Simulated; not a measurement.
An input for the program (K2WBr6 (started from the K2PtCl6 type) (Fm-3m)):

The structure was built from a prototype and need not be the compound's stable phase.

```yaml
crystal:
  lattice:
    - [0.0, 5.27123186, 5.27123186]
    - [5.27123186, 0.0, 5.27123186]
    - [5.27123186, 5.27123186, 0.0]
  atoms:
    - { symbol: K, position: [0.25, 0.25, 0.25] }
    - { symbol: K, position: [0.75, 0.75, 0.75] }
    - { symbol: W, position: [0.0, 0.0, 0.0] }
    - { symbol: Br, position: [0.2408207978, 0.2408207978, 0.7591792022] }
    - { symbol: Br, position: [0.7591792022, 0.7591792022, 0.2408207978] }
    - { symbol: Br, position: [0.2408207978, 0.7591792022, 0.2408207978] }
    - { symbol: Br, position: [0.7591792022, 0.2408207978, 0.7591792022] }
    - { symbol: Br, position: [0.7591792022, 0.2408207978, 0.2408207978] }
    - { symbol: Br, position: [0.2408207978, 0.7591792022, 0.7591792022] }
kpoints:
  mp_grid: { grid: [4, 4, 4] }
  band_path:
    path:
      - [[0.0, 0.0, 0.0], [0.5, 0.0, 0.5], [0.625, 0.25, 0.625]]
      - [[0.375, 0.375, 0.75], [0.0, 0.0, 0.0], [0.5, 0.5, 0.5], [0.5, 0.25, 0.75], [0.5, 0.0, 0.5]]
    npoints: 10
hamiltonian:
  xc: pbe
scf:
  occupations: { method: gaussian, width: 0.08 }
  n_extra_bands: 19
  max_iter: 150
  lower_state_search: "off"
output:
  eigenvalues: true
  forces: true
  stress: true
  fatbands: true
  write_density: true
  write_potential: true
  elf: true
  volumetric_format: npy
```

```sh
dft run input.yaml --threads 4 --pin off --max-ram 14745MiB --backend cpu --events-out ev --progress --plain --runs-dir out
```

Question: How long will it take on 4 threads of Arm Neoverse V1, shared host, and how much memory?

It took 16 s; on shared hardware allow 7.9 s to 32 s. Peak host memory was 0.95 GiB. The sizes that set the cost: 5769 plane waves a state, 8 irreducible k points and 8 SCF cycles.

[Paths, hosts, dates, memory and timing lines, banners, echoed tables and standing remarks are left out of the program output.]

[Logs are printed without paths, hosts, clocks, repeated set-up lines and the standing remarks that a program may print on its own settings, such as how far it seeks lower states.]

[Runs of the session that timed out or met a known fault of the program may be left out.]

[Hosts, paths, dates, database ids (printed as entryN), source tags and the programs' standing remarks are cut or masked in the printed files.]
